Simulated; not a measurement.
# Decay of the empty states above Rh(533) and the tunnelling current per ångström of tip withdrawal

## Problem

Rh(533) is a stepped surface: narrow (111) terraces separated by steps one atom high. A tunnelling microscope images its empty states at a sample bias of +0.2 V. The rate at which their density falls off into the vacuum sets how strongly the current responds to the tip height, and hence how a measured change of current is read as a distance or as a barrier height.

| quantity | symbol | value | unit | origin |
| --- | --- | --- | --- | --- |
| work function of the upper face | $\phi$ | 4.866 | eV | computed [1] |
| sample bias: states between the Fermi level and eV count | $V$ | 0.2 | V | chosen condition |
| middle of the range of heights, 3 to 5 Å over the top atoms, in which the decay is read | $z$ | 4 | Å | chosen condition |
| computed decay constant: half the slope of ln(density) between 3 and 5 Å | $\kappa_{ref}$ | 1.186 | 1/Å | computed [1] |

[1] Computed: unnamed code, plane-wave DFT, PBE, built-in PAW; Tersoff-Hamann images.

Constants: $\hbar^2/2m_0$ = 3.81 eV Å².

The density meant here is the mean over the surface cell at a fixed height above the top atoms. The current is likewise the mean over the cell at that height, not the current of a tip held over one point.

1. Find the decay constant of a state without parallel momentum, at the mean energy that the tip sees in the bias window.
2. Include all parallel momenta with equal weight. By what factor does the current fall when the tip withdraws by 1 Å, and what distance costs one decade?
3. Convert the computed decay constant into an apparent barrier height and compare it with the work function.
4. Decide from the computed densities which assumption of the estimate fails.

## Decay at the mean energy of the window

In the Tersoff-Hamann picture the current follows the density of the sample's states in the bias window, taken at the centre of an s-like tip. If the potential outside the surface is flat, a state with energy $E$ above the Fermi level and parallel wavevector $k$ decays as

$$\psi\propto e^{-\sqrt{\kappa^2+k^2}\,z},\qquad \frac{\hbar^2\kappa^2}{2m_0}=\phi-E .$$

At the Fermi level, with $k=0$,

$$\kappa_F=\frac{\sqrt{2m_0\phi}}{\hbar}=\sqrt{\frac{4.866\ \text{eV}}{3.81\ \text{eV Å}^2}}=1.130\ \text{Å}^{-1}.$$

States higher in the window meet a lower barrier and reach farther. Since $d\kappa/dE=-1/[2(\hbar^2/2m_0)\kappa]$, the density $e^{-2\kappa z}$ grows with energy as $e^{E/E_0}$, where

$$E_0=\frac{\hbar^2}{2m_0}\,\frac{\kappa_F}{z}=\frac{3.81\ \text{eV Å}^2\times1.130\ \text{Å}^{-1}}{4\ \text{Å}}=1.076\ \text{eV}.$$

For a density of states that is constant across the window, averaging $E$ with this weight from 0 to $eV$ gives

$$\langle E\rangle=eV-E_0+\frac{eV}{e^{eV/E_0}-1}.$$

Here $eV/E_0=0.2/1.076=0.1859$ and $e^{0.1859}-1=0.2043$, so that

$$\langle E\rangle=-0.8760\ \text{eV}+\frac{0.2000\ \text{eV}}{0.2043}=0.103\ \text{eV}.$$

Two nearly equal terms cancel, which is why four figures are carried. The result lies just above the middle of the window, as it must when $eV\ll E_0$. The decay constant at this energy is

$$\kappa=\sqrt{\frac{(4.866-0.103)\ \text{eV}}{3.81\ \text{eV Å}^2}}=1.118\ \text{Å}^{-1}.$$

## Parallel momentum and the fall of the current

States with parallel momentum decay faster. With equal weights, the substitution $q=\sqrt{\kappa^2+k^2}$ makes the sum elementary:

$$\int\frac{d^2k}{(2\pi)^2}\,e^{-2z\sqrt{\kappa^2+k^2}}=\frac{1}{2\pi}\int_\kappa^\infty q\,e^{-2zq}\,dq=\frac{\kappa}{4\pi z}\,e^{-2\kappa z}\left(1+\frac{1}{2\kappa z}\right).$$

The last bracket is dropped because $2\kappa z$ is about 9; keeping it would raise the decay constant by only about 0.01 Å⁻¹. The factor $1/z$ in front adds $1/z$ to the logarithmic rate of fall, and half of that to the decay constant:

$$\kappa_{app}=\kappa+\frac{1}{2z}=1.118\ \text{Å}^{-1}+\frac{1}{2\times4\ \text{Å}}=1.243\ \text{Å}^{-1}.$$

For a withdrawal of 1 Å the current falls by the factor

$$f=e^{2\kappa_{app}\cdot1\,\text{Å}}=e^{2\times1.243}=12.0,$$

and one decade of current corresponds to

$$d_{10}=\frac{\ln 10}{2\kappa_{app}}=\frac{\ln 10}{2\times1.243\ \text{Å}^{-1}}=0.926\ \text{Å}.$$

## The computed density and its apparent barrier

A plane-wave DFT calculation with the PBE functional gives the density of the same window directly. The crystal is represented by a thin slab. The program warns that the exchange-correlation potential is rough where the density is thin, as it is at the heights used here.

Computed planar mean of the density of the window (computed: unnamed code, plane-wave DFT, PBE, built-in PAW; Tersoff-Hamann images):

| height over the top atom (Å) | density (e/Å³) |
| --- | --- |
| 3.000 | 6.068×10⁻⁵ |
| 3.500 | 1.893×10⁻⁵ |
| 4.000 | 5.805×10⁻⁶ |
| 4.500 | 1.759×10⁻⁶ |
| 5.000 | 5.296×10⁻⁷ |

Half the slope of its logarithm between 3 and 5 Å is $\kappa_{ref}=1.186$ Å⁻¹. Read as the decay of a single state without parallel momentum, this would mean a barrier of

$$\phi_{app}=\frac{\hbar^2\kappa_{ref}^2}{2m_0}=3.81\ \text{eV Å}^2\times(1.186\ \text{Å}^{-1})^2=5.36\ \text{eV},$$

about half an electronvolt above the work function of 4.866 eV from the same calculation.

| quantity | this estimate | held against | unit | estimate less reference |
| --- | --- | --- | --- | --- |
| decay constant, zero parallel momentum | 1.118 | 1.186 (a) | 1/Å | −0.068 (−5.7 %) |
| decay constant with the sum over parallel momenta | 1.243 | 1.186 (a) | 1/Å | +0.057 (+4.8 %) |
| fall of the current for one ångström | 12.0 | 10.7 (a) | – | +1.30 (+12.1 %) |

(a) Full calculation, as in [1].

## Which assumption fails

The computed decay constant lies almost midway between the two estimates, so closeness alone does not choose between them. Two other features of the numbers do.

First, $\kappa_{ref}$ exceeds $\kappa_F$. No empty state without parallel momentum can decay faster than $\kappa_F$ unless the potential rises above the vacuum level. Parallel momentum therefore contributes to the decay, and the high apparent barrier is not a high work function.

Second, the computed density falls more steeply farther out: by the table, the factor lost from 4 to 5 Å is about 5 % larger than the factor lost from 3 to 4 Å. In a flat potential the opposite must happen. The mean density is then a sum of falling exponentials with positive weights; the fastest die out first, and the decay can only become slower with height. The table thus shows that the computed potential is not yet flat in this range.

A plausible reason is the tail of the exchange-correlation potential, which a few ångströms from the surface still holds the potential below the vacuum level. It slows the decay most near the surface, as the table requires, and it makes the flat-potential estimate too high, as found. The size is reasonable too: $\kappa$ changes by about 0.12 Å⁻¹ per electronvolt, so a mean lowering of roughly half an electronvolt would account for the whole excess of the summed estimate.

Two limits apply to this explanation. The computed potential is rough in just this region, and the table cannot separate the effect of a smooth tail from that of the roughness. The excess also depends on the assumption of equal weights: a thin slab has few bands in so narrow a window, and they may weight the parallel momenta differently from a thick crystal. No thicker slab is compared here.

Averaged over the surface cell, then, withdrawing the tip by one ångström cuts the current by a factor of about 11 to 12. A microscope reads the current at one place, and there the factor can be different. In the computed images at constant current the corrugation shrinks as the tip moves out, so the current falls more slowly over the foot of a step than over its upper edge. At equal current these two places differ by more than the estimate and the DFT result do. To turn a measured change of current into a distance or a barrier height, one needs the decay at the place of the tip. The tip's own barrier and the field in the gap are left out of both the estimate and the DFT result, so their agreement does not test these effects.

## The input that limits the accuracy

For a tip over one point, its place on the stepped surface matters most. For the mean over the cell, the limiting input is the height $z$. It should be counted from the plane where all parallel momenta have equal weight, and that plane is uncertain by about an ångström. The height enters the current factor mainly through

$$f=e^{2\kappa\cdot1\,\text{Å}}\;e^{1\,\text{Å}/z},$$

so a shift of the origin by 1 Å changes $f$ by 5 to 9 %, upward if $z$ becomes shorter. This could remove part of the difference from the DFT result, but not the steepening of the decay with height.

The work function comes next. Since $\kappa\propto\sqrt{\phi-\langle E\rangle}$, an error of 0.2 eV, a reasonable allowance for PBE on a transition metal, changes $f$ by about 5 %. It matters for a real surface but not for the comparison above, where both sides share the same work function.

Wall times in the study that this comes from, which may hold more runs than are used here (PBE, Rh, 11 atoms, cutoff 420 eV), all on 4 threads of Arm Neoverse V2, shared host:

| run | k-mesh | wall time |
| --- | --- | --- |
| relaxation of atoms | 10×3×1 | 2.1 min |
| SCF and DOS | 22×8×1 | 6.3 min |
